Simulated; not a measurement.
# Calculated records

```
Mg2ScGeP: relaxing a made-up structure
1.0
    -2.02014    2.02014    5.90631
     2.02014   -2.02014    5.90631
     2.02014    2.02014   -5.90631
Ge Sc P Mg
1 1 1 2
Direct
  0.40031 0.40031 0.00000
  0.99618 0.99618 0.00000
  0.60699 0.60699 0.00000
  0.24831 0.74831 0.50000
  0.74831 0.24831 0.50000
# method: DFT, PBE, plane-wave PAW, files of the set soft_1, scalar-relativistic, no spin, cell and ions relaxed at zero pressure; PAW set soft_1 (and 1 further level or step)
# program: unnamed code
# settings of one run: cutoff 420 eV, 9×9×9 k-mesh, Fermi-Dirac occupations, smearing width 0.05 eV, PAW set soft 1
# cost: 2 runs, 72 s in all on 4 threads of Arm Neoverse V1, shared host (the runs of this entry)
# notes: Bands cross the Fermi level, so it is a metal or semimetal at this level.
# space group, relaxed: I4mm
# conventional cell: a = 4.040, b = 4.040, c = 11.813 Å; α = 90.0°, β = 90.0°, γ = 90.0°
# volume per atom: 19.28 Å³ (guess 19.33)
```

[Logs are printed without paths, hosts, clocks, repeated set-up lines and the standing remarks that a program may print on its own settings, such as how far it seeks lower states.]

[Hosts, paths, dates, database ids (printed as entryN), source tags and the programs' standing remarks are cut or masked in the printed files.]
